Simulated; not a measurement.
# Gap series from Ag(100) / 4.75 Å vacuum / Ag(100)

Wanted: the decay constant and apparent barrier from a series of gaps about Ag(100) / 4.75 Å vacuum / Ag(100).

Program: an electronic-structure code. Level of theory: plane-wave DFT, PBE, PAW files; density and current solved under bias between two reservoirs (Landauer), atoms on ideal sites; PAW set soft_1. Results are calculated unless marked as measured.

Most raw output is cut from this account.

### 1. Set-up

The cell holds 24 atoms: 24 Ag. Cell: a = 2.889 Å, b = 2.889 Å, c = 63.698 Å, α = 90.0°, β = 90.0°, γ = 90.0°. It derives from Ag. Regions: left lead, 12 atoms (12 Ag); right lead, 12 atoms (12 Ag). Vacuum lies along c.

### 2. The sweep at 4.75 Å

The density is solved on a 7×7 mesh with one point along the slab's normal, since vacuum closes the cell; the transmission takes a finer 14×14 mesh, because tunnelling weighs small parts of the zone. The current is taken at 300 K, and the energy step of 0.036 eV resolves that Fermi function; the density is filled with the wider smearing of 0.1 eV, which the coarser mesh needs. The outer part of each lead acts as a reservoir.

The input, input.yaml:

```yaml
crystal:
  lattice:
    - [2.8893797293, 0.0, 0.0]
    - [0.0, 2.8893797293, 0.0]
    - [0.0, 0.0, 63.6982]
  atoms:
    - { symbol: Ag, position: [0.0, 0.0, 0.1098932152] }
    - { symbol: Ag, position: [0.5, 0.5, 0.1419679049] }
    - { symbol: Ag, position: [0.0, 0.0, 0.1740425946] }
    - { symbol: Ag, position: [0.5, 0.5, 0.2061172843] }
    - { symbol: Ag, position: [0.0, 0.0, 0.238191974] }
    - { symbol: Ag, position: [0.5, 0.5, 0.2702666637] }
    - { symbol: Ag, position: [0.0, 0.0, 0.3023413534] }
    - { symbol: Ag, position: [0.5, 0.5, 0.3344160432] }
    - { symbol: Ag, position: [0.0, 0.0, 0.3664907329] }
    - { symbol: Ag, position: [0.5, 0.5, 0.3985654226] }
    - { symbol: Ag, position: [0.0, 0.0, 0.4306401123] }
    - { symbol: Ag, position: [0.5, 0.5, 0.462714802] }
    - { symbol: Ag, position: [0.5, 0.5, 0.537285198] }
    - { symbol: Ag, position: [0.0, 0.0, 0.5693598877] }
    - { symbol: Ag, position: [0.5, 0.5, 0.6014345774] }
    - { symbol: Ag, position: [0.0, 0.0, 0.6335092671] }
    - { symbol: Ag, position: [0.5, 0.5, 0.6655839568] }
    - { symbol: Ag, position: [0.0, 0.0, 0.6976586466] }
    - { symbol: Ag, position: [0.5, 0.5, 0.7297333363] }
    - { symbol: Ag, position: [0.0, 0.0, 0.761808026] }
    - { symbol: Ag, position: [0.5, 0.5, 0.7938827157] }
    - { symbol: Ag, position: [0.0, 0.0, 0.8259574054] }
    - { symbol: Ag, position: [0.5, 0.5, 0.8580320951] }
    - { symbol: Ag, position: [0.0, 0.0, 0.8901067848] }
kpoints:
  mp_grid: { grid: [7, 7, 1] }
hamiltonian:
  xc: pbe
  pseudopotentials: { kind: paw, paw: { folder: soft_1 } }
scf:
  occupations: { method: fermi_dirac, width: 0.1 }
  max_iter: 80
output:
  current_voltage:
    leads: [[5, 7], [17, 19]]
    bias: [0.6]
    kmesh: [14, 14]
    de: 0.036
    electrode_ends: [11, 12]
  write_potential: true
  write_density: true
  volumetric_format: npy
  elf: true
```

On the command line:

```sh
$ dft run input.yaml --threads 4 --pin off --max-ram 15360MiB --backend cpu --events-out ev --progress --plain --runs-dir out
```

Elapsed: 2.8 min, on 4 threads of Intel Xeon Platinum 8375C at 2.90GHz (Ice Lake), shared host; peak memory 4.6 GiB; 10 min of CPU time.

Numbers from this step:

```
free energy                               : -182173.2770 eV
energy at zero smearing                   : -182173.1871 eV
Fermi energy                              : 12.30 eV
conductance at 0 V                        : 9.61e13 S/m²
conductance at 0 V per cell               : 0.1036 G₀
current at 0.6 V                          : 4.82e-6 A
voltage drop at 0.6 V                     : 0.5444 V
cell area                                 : 8.349 Å²
I/V at the lowest positive bias, per cell : 0.1036 G₀
```

Cell area 8.349 Å². Current through one cell, I against bias:

```
bias (V)  current through one cell, I (μA)
   0.000                                 0
   0.600                              4.82
```

Curves for up to five of the biases; the window between the two Fermi levels is ±V/2. Table of transmission per spin, zone mean by energy, zero at the mean Fermi level; read off at these points:

```
energy (eV)     0 V   0.6 V
     -0.576       -  0.0697
     -0.540       -  0.0719
     -0.504       -  0.0737
     -0.468       -  0.0756
     -0.432       -  0.0775
     -0.360       -  0.0813
     -0.324       -  0.0811
     -0.288  0.0851  0.0853
     -0.252  0.0873  0.0865
     -0.216  0.0894  0.0893
     -0.180  0.0916  0.0908
     -0.144  0.0938  0.0942
     -0.108  0.0961  0.0946
     -0.072  0.0985  0.0978
     -0.036   0.101   0.100
      0.000   0.103   0.103
      0.036   0.106   0.106
      0.072   0.109   0.108
      0.108   0.111   0.111
      0.144   0.112   0.113
      0.180   0.114   0.116
      0.216   0.118   0.119
      0.252   0.121   0.122
      0.288   0.124   0.125
      0.324       -   0.128
      0.360       -   0.130
      0.432       -   0.138
      0.468       -   0.139
      0.504       -   0.143
      0.540       -   0.146
      0.576       -   0.150
```

Table of open channels of the leads at 0 V, zone mean by energy, zero at the Fermi level:

```
energy (eV)  channels left  channels right
     -0.288          0.923           0.923
     -0.252          0.923           0.923
     -0.216          0.923           0.923
     -0.180          0.923           0.923
     -0.144          0.883           0.883
     -0.108          0.883           0.883
     -0.072          0.883           0.883
     -0.036          0.923           0.923
      0.000          0.923           0.923
      0.036          0.923           0.923
      0.072          0.923           0.923
      0.108          0.923           0.923
      0.144          0.883           0.883
      0.180          0.883           0.883
      0.216          0.923           0.923
      0.252          0.923           0.923
      0.288          0.923           0.923
```

The Hartree potential energy less that at 0 V, planar mean, 0.6 V by z:

```
z (Å)  Hartree potential energy less that at 0 V, planar mean, 0.6 V (eV)
    2                                                               0.114
    4                                                               0.223
    6                                                               0.299
    8                                                               0.297
   10                                                               0.295
   12                                                               0.290
   14                                                               0.285
   16                                                               0.282
   18                                                               0.273
   20                                                               0.275
   22                                                               0.272
   24                                                               0.270
   26                                                               0.272
   28                                                               0.268
   30                                                               0.274
   32                                                             -0.0328
   34                                                              -0.279
   36                                                              -0.273
   38                                                              -0.276
   40                                                              -0.271
   42                                                              -0.272
   44                                                              -0.276
   46                                                              -0.275
   48                                                              -0.282
   50                                                              -0.289
   52                                                              -0.295
   54                                                              -0.298
   56                                                              -0.299
   58                                                              -0.295
   60                                                              -0.202
   62                                                             -0.0915
```

Electrostatic potential energy in the ca plane at fractional y = 0.000, with atoms of Ag within 0.2 Å of it. With pseudopotentials it is smooth inside the atoms' cores, unlike the true potential.

Ten even steps from '0' (-16 eV) to '9' (17 eV), each cell a mean:
```
89999711311799998203205899984023048999999999
89999840004899998610037999997200279999999999
99999986568999999865578999998755789999999999
99889998889998899988889988899888899999999999
99889987778998899887789988999877899999999999
89999863136899998742258999998522489999999999
89999720102799998401016999985000058999999999
79999602720699998216405899983056038999999999
```
Columns run along c (16.0 Å, from fractional 0.72 to 0.97 of the cell; values clipped at the 3rd and 97th percentile), rows up along a (2.9 Å). Atoms in or near the plane, at fractional coordinates: Ag at (0.76, 0.00), Ag at (0.83, 0.00), Ag at (0.89, 0.00).

ELF in the ca plane at fractional y = 0.000, with atoms of Ag within 0.2 Å of it. It is the smooth field of the valence electrons, not physical close to the nuclei.

Values, 5 rows by 16 columns, each cell a mean:
```
0.17 0.17 0.41 0.50 0.18 0.17 0.37 0.53 0.19 0.16 0.34 0.55 0.21 0.06 0.01 0.00
0.18 0.18 0.22 0.25 0.18 0.17 0.21 0.26 0.18 0.17 0.20 0.27 0.15 0.05 0.01 0.00
0.18 0.18 0.18 0.18 0.18 0.18 0.19 0.18 0.19 0.17 0.18 0.17 0.14 0.05 0.01 0.00
0.17 0.17 0.28 0.32 0.18 0.17 0.26 0.34 0.18 0.16 0.24 0.36 0.17 0.05 0.01 0.00
0.17 0.17 0.47 0.57 0.18 0.16 0.42 0.61 0.20 0.15 0.37 0.63 0.23 0.06 0.01 0.00
```
Columns run along c (16.0 Å, from fractional 0.72 to 0.97 of the cell), rows up along a (2.9 Å). Atoms in or near the plane, at fractional coordinates: Ag at (0.76, 0.00), Ag at (0.83, 0.00), Ag at (0.89, 0.00).

Valence density in the ca plane at fractional y = 0.000, with atoms of Ag within 0.2 Å of it. It is the smooth field of the valence electrons, not physical close to the nuclei.

Ten steps, logarithmic in the rise over the least value, from '0' (0 e/Å³) to '9' (20 e/Å³), each cell a mean:
```
11001258985210011479863100013799731000000000
11111135663111111356642111112466520000000000
11111112321111111123321111111233210000000000
11111111111111111111111111111111100000000000
11111112221111111112211111111122100000000000
11111124542111111245431111111355310000000000
11001247874210011368852110113688631000000000
21001268996210011589973100014799741000000000
```
Columns run along c (16.0 Å, from fractional 0.72 to 0.97 of the cell), rows up along a (2.9 Å). Atoms in or near the plane, at fractional coordinates: Ag at (0.76, 0.00), Ag at (0.83, 0.00), Ag at (0.89, 0.00).

I/V at 0.6 V is 0.1036 G0 per cell.

By hand: at 0.6 V the transmission averages 0.104 per spin between −V/2 and V/2, so I ≈ G0 T V = 7.748×10⁻⁵ S × 0.104 × 0.6 V = 4.8e-6 A, against 4.8e-6 A from the program's sum.

### 3. Gap of 6.5 Å, plane to plane

The gap changes to 6.5 Å.

The cell differs from the one that the last finished run ended in (c 63.698 → 65.448 Å).

The input, input.yaml:

```yaml
crystal:
  lattice:
    - [2.8893797293, 0.0, 0.0]
    - [0.0, 2.8893797293, 0.0]
    - [0.0, 0.0, 65.4482]
  atoms:
    - { symbol: Ag, position: [0.0, 0.0, 0.1069548131] }
    - { symbol: Ag, position: [0.5, 0.5, 0.1381718672] }
    - { symbol: Ag, position: [0.0, 0.0, 0.1693889213] }
    - { symbol: Ag, position: [0.5, 0.5, 0.2006059754] }
    - { symbol: Ag, position: [0.0, 0.0, 0.2318230295] }
    - { symbol: Ag, position: [0.5, 0.5, 0.2630400836] }
    - { symbol: Ag, position: [0.0, 0.0, 0.2942571377] }
    - { symbol: Ag, position: [0.5, 0.5, 0.3254741918] }
    - { symbol: Ag, position: [0.0, 0.0, 0.3566912459] }
    - { symbol: Ag, position: [0.5, 0.5, 0.3879083] }
    - { symbol: Ag, position: [0.0, 0.0, 0.4191253541] }
    - { symbol: Ag, position: [0.5, 0.5, 0.4503424082] }
    - { symbol: Ag, position: [0.5, 0.5, 0.5496575918] }
    - { symbol: Ag, position: [0.0, 0.0, 0.5808746459] }
    - { symbol: Ag, position: [0.5, 0.5, 0.6120917] }
    - { symbol: Ag, position: [0.0, 0.0, 0.6433087541] }
    - { symbol: Ag, position: [0.5, 0.5, 0.6745258082] }
    - { symbol: Ag, position: [0.0, 0.0, 0.7057428623] }
    - { symbol: Ag, position: [0.5, 0.5, 0.7369599164] }
    - { symbol: Ag, position: [0.0, 0.0, 0.7681769705] }
    - { symbol: Ag, position: [0.5, 0.5, 0.7993940246] }
    - { symbol: Ag, position: [0.0, 0.0, 0.8306110787] }
    - { symbol: Ag, position: [0.5, 0.5, 0.8618281328] }
    - { symbol: Ag, position: [0.0, 0.0, 0.8930451869] }
kpoints:
  mp_grid: { grid: [7, 7, 1] }
hamiltonian:
  xc: pbe
  pseudopotentials: { kind: paw, paw: { folder: soft_1 } }
scf:
  occupations: { method: fermi_dirac, width: 0.1 }
  max_iter: 80
output:
  current_voltage:
    leads: [[5, 7], [17, 19]]
    bias: [0.6]
    kmesh: [14, 14]
    de: 0.036
    electrode_ends: [11, 12]
  write_potential: true
  write_density: true
  volumetric_format: npy
```

Run time: 2.9 min. Hardware: 4 threads; peak memory 4.3 GiB.

Numbers from this step:

| Item | Value |
| --- | --- |
| free energy | -182173.2454 eV |
| energy at zero smearing | -182173.1541 eV |
| Fermi energy | 11.87 eV |
| conductance at 0 V | 4.22e12 S/m² |
| conductance at 0 V per cell | 0.004552 G₀ |
| current at 0.6 V | 2.18e-7 A |
| voltage drop at 0.6 V | 0.5952 V |
| I/V at the lowest positive bias, per cell | 0.004685 G₀ |

Cell area 8.349 Å². The current through one cell, I by bias:

```
bias (V)  current through one cell, I (nA)
   0.000                                 0
   0.600                               218
```

I/V at 0.6 V is 0.004685 G0 per cell, against 0.1036 at 4.75 Å.

### 4. Gap of 3.25 Å, plane to plane

The electrodes are moved to 3.25 Å; the physical settings stay.

The cell differs from the one that the last finished run ended in (c 65.448 → 62.198 Å).

input.yaml, the sections that differ from step 3:

```yaml
crystal:
  lattice:
    - [2.8893797293, 0.0, 0.0]
    - [0.0, 2.8893797293, 0.0]
    - [0.0, 0.0, 62.1982]
  atoms:
    - { symbol: Ag, position: [0.0, 0.0, 0.1125434498] }
    - { symbol: Ag, position: [0.5, 0.5, 0.1453916673] }
    - { symbol: Ag, position: [0.0, 0.0, 0.1782398848] }
    - { symbol: Ag, position: [0.5, 0.5, 0.2110881022] }
    - { symbol: Ag, position: [0.0, 0.0, 0.2439363197] }
    - { symbol: Ag, position: [0.5, 0.5, 0.2767845372] }
    - { symbol: Ag, position: [0.0, 0.0, 0.3096327546] }
    - { symbol: Ag, position: [0.5, 0.5, 0.3424809721] }
    - { symbol: Ag, position: [0.0, 0.0, 0.3753291896] }
    - { symbol: Ag, position: [0.5, 0.5, 0.4081774071] }
    - { symbol: Ag, position: [0.0, 0.0, 0.4410256245] }
    - { symbol: Ag, position: [0.5, 0.5, 0.473873842] }
    - { symbol: Ag, position: [0.5, 0.5, 0.526126158] }
    - { symbol: Ag, position: [0.0, 0.0, 0.5589743755] }
    - { symbol: Ag, position: [0.5, 0.5, 0.5918225929] }
    - { symbol: Ag, position: [0.0, 0.0, 0.6246708104] }
    - { symbol: Ag, position: [0.5, 0.5, 0.6575190279] }
    - { symbol: Ag, position: [0.0, 0.0, 0.6903672454] }
    - { symbol: Ag, position: [0.5, 0.5, 0.7232154628] }
    - { symbol: Ag, position: [0.0, 0.0, 0.7560636803] }
    - { symbol: Ag, position: [0.5, 0.5, 0.7889118978] }
    - { symbol: Ag, position: [0.0, 0.0, 0.8217601152] }
    - { symbol: Ag, position: [0.5, 0.5, 0.8546083327] }
    - { symbol: Ag, position: [0.0, 0.0, 0.8874565502] }
# kpoints, hamiltonian, scf, output: as in step 3
```

Wall time 2.7 min (4 threads); peak memory 4.1 GiB; 9.9 min of CPU time.

This step gave:

| Item | Value |
| --- | --- |
| free energy | -182173.5813 eV |
| energy at zero smearing | -182173.4987 eV |
| Fermi energy | 12.69 eV |
| conductance at 0 V | 5.60e14 S/m² |
| conductance at 0 V per cell | 0.6031 G₀ |
| current at 0.6 V | 2.78e-5 A |
| voltage drop at 0.6 V | 0.2302 V |
| I/V at the lowest positive bias, per cell | 0.5981 G₀ |

Cell area 8.349 Å². The current through one cell, I by bias:

```
bias (V)  current through one cell, I (μA)
   0.000                                 0
   0.600                              27.8
```

I/V at 0.6 V is 0.5981 G0 per cell, against 0.004685 at 6.5 Å.

By hand for the two widest gaps: β = ln(0.104/0.00468) / (6.5 − 4.75) Å = 1.77 Å⁻¹, and ħ²β²/8m = 0.9525 eV Å² × β² = 2.98 eV.

### 5. All levels side by side

Times are for 4 threads of Intel Xeon Platinum 8375C at 2.90GHz (Ice Lake), shared host. Results by setting:

```
no.  gap (A, plane to plane)  I/V at the lowest positive bias, per cell (G₀)  current at 0.6 V (A)     time  memory (GiB)
  1                     3.25                                          0.5981               2.78e-5  2.7 min           4.1
  2                     4.75                                          0.1036               4.82e-6  2.8 min           4.6
  3                      6.5                                        0.004685               2.18e-7  2.9 min           4.3
```

The runs together. The transmission per spin at 0 V, zone mean by energy, zero at the Fermi level:

```
energy (eV)   3.25    4.75      6.5
     -0.288  0.570  0.0851  0.00313
     -0.252  0.575  0.0873  0.00328
     -0.216  0.579  0.0894  0.00343
     -0.180  0.581  0.0916  0.00359
     -0.144  0.584  0.0938  0.00376
     -0.108  0.589  0.0961  0.00394
     -0.072  0.593  0.0985  0.00413
     -0.036  0.598   0.101  0.00433
      0.000  0.603   0.103  0.00454
      0.036  0.608   0.106  0.00476
      0.072  0.615   0.109  0.00500
      0.108  0.618   0.111  0.00524
      0.144  0.601   0.112  0.00547
      0.180  0.595   0.114  0.00574
      0.216  0.621   0.118  0.00604
      0.252  0.628   0.121  0.00635
      0.288  0.633   0.124  0.00667
```

### 6. Outcome

```
I/V at 0.6 V, gap 3.25 Å                      : 0.5981 G0 per cell
I/V at 0.6 V, gap 4.75 Å                      : 0.1036 G0 per cell
I/V at 0.6 V, gap 6.5 Å                       : 0.004685 G0 per cell
decay constant β over all gaps                : 1.50 Å⁻¹
decay constant β between the two widest gaps  : 1.77 Å⁻¹
apparent barrier ħ²β²/8m from the widest gaps : 2.98 eV
```

What this shows: Between the two widest gaps the current (at 0.6 V) falls by a factor of 5.9 per ångström (β = 1.8 Å⁻¹), an apparent barrier of 3.0 eV. The gaps are counted from plane to plane of nuclei. Over all gaps β is 1.5 Å⁻¹, lower, since the current saturates towards contact (0.60 G0 per cell at 3.25 Å). An apparent barrier under the work function is expected while the two surface potentials overlap. At 0.6 V the share of the bias that falls between the cuts in the two leads rises from 38 % at 3.25 Å to 99.2 % at 6.5 Å. On every other k-point the current at 3.25 Å differs by up to 4.9 % (at 0.6 V), a sign, though no proof, that the mesh serves.

[Logs are printed without paths, hosts, clocks, repeated set-up lines and the standing remarks that a program may print on its own settings, such as how far it seeks lower states.]

[Hosts, paths, dates, database ids (printed as entryN), source tags and the programs' standing remarks are cut or masked in the printed files.]
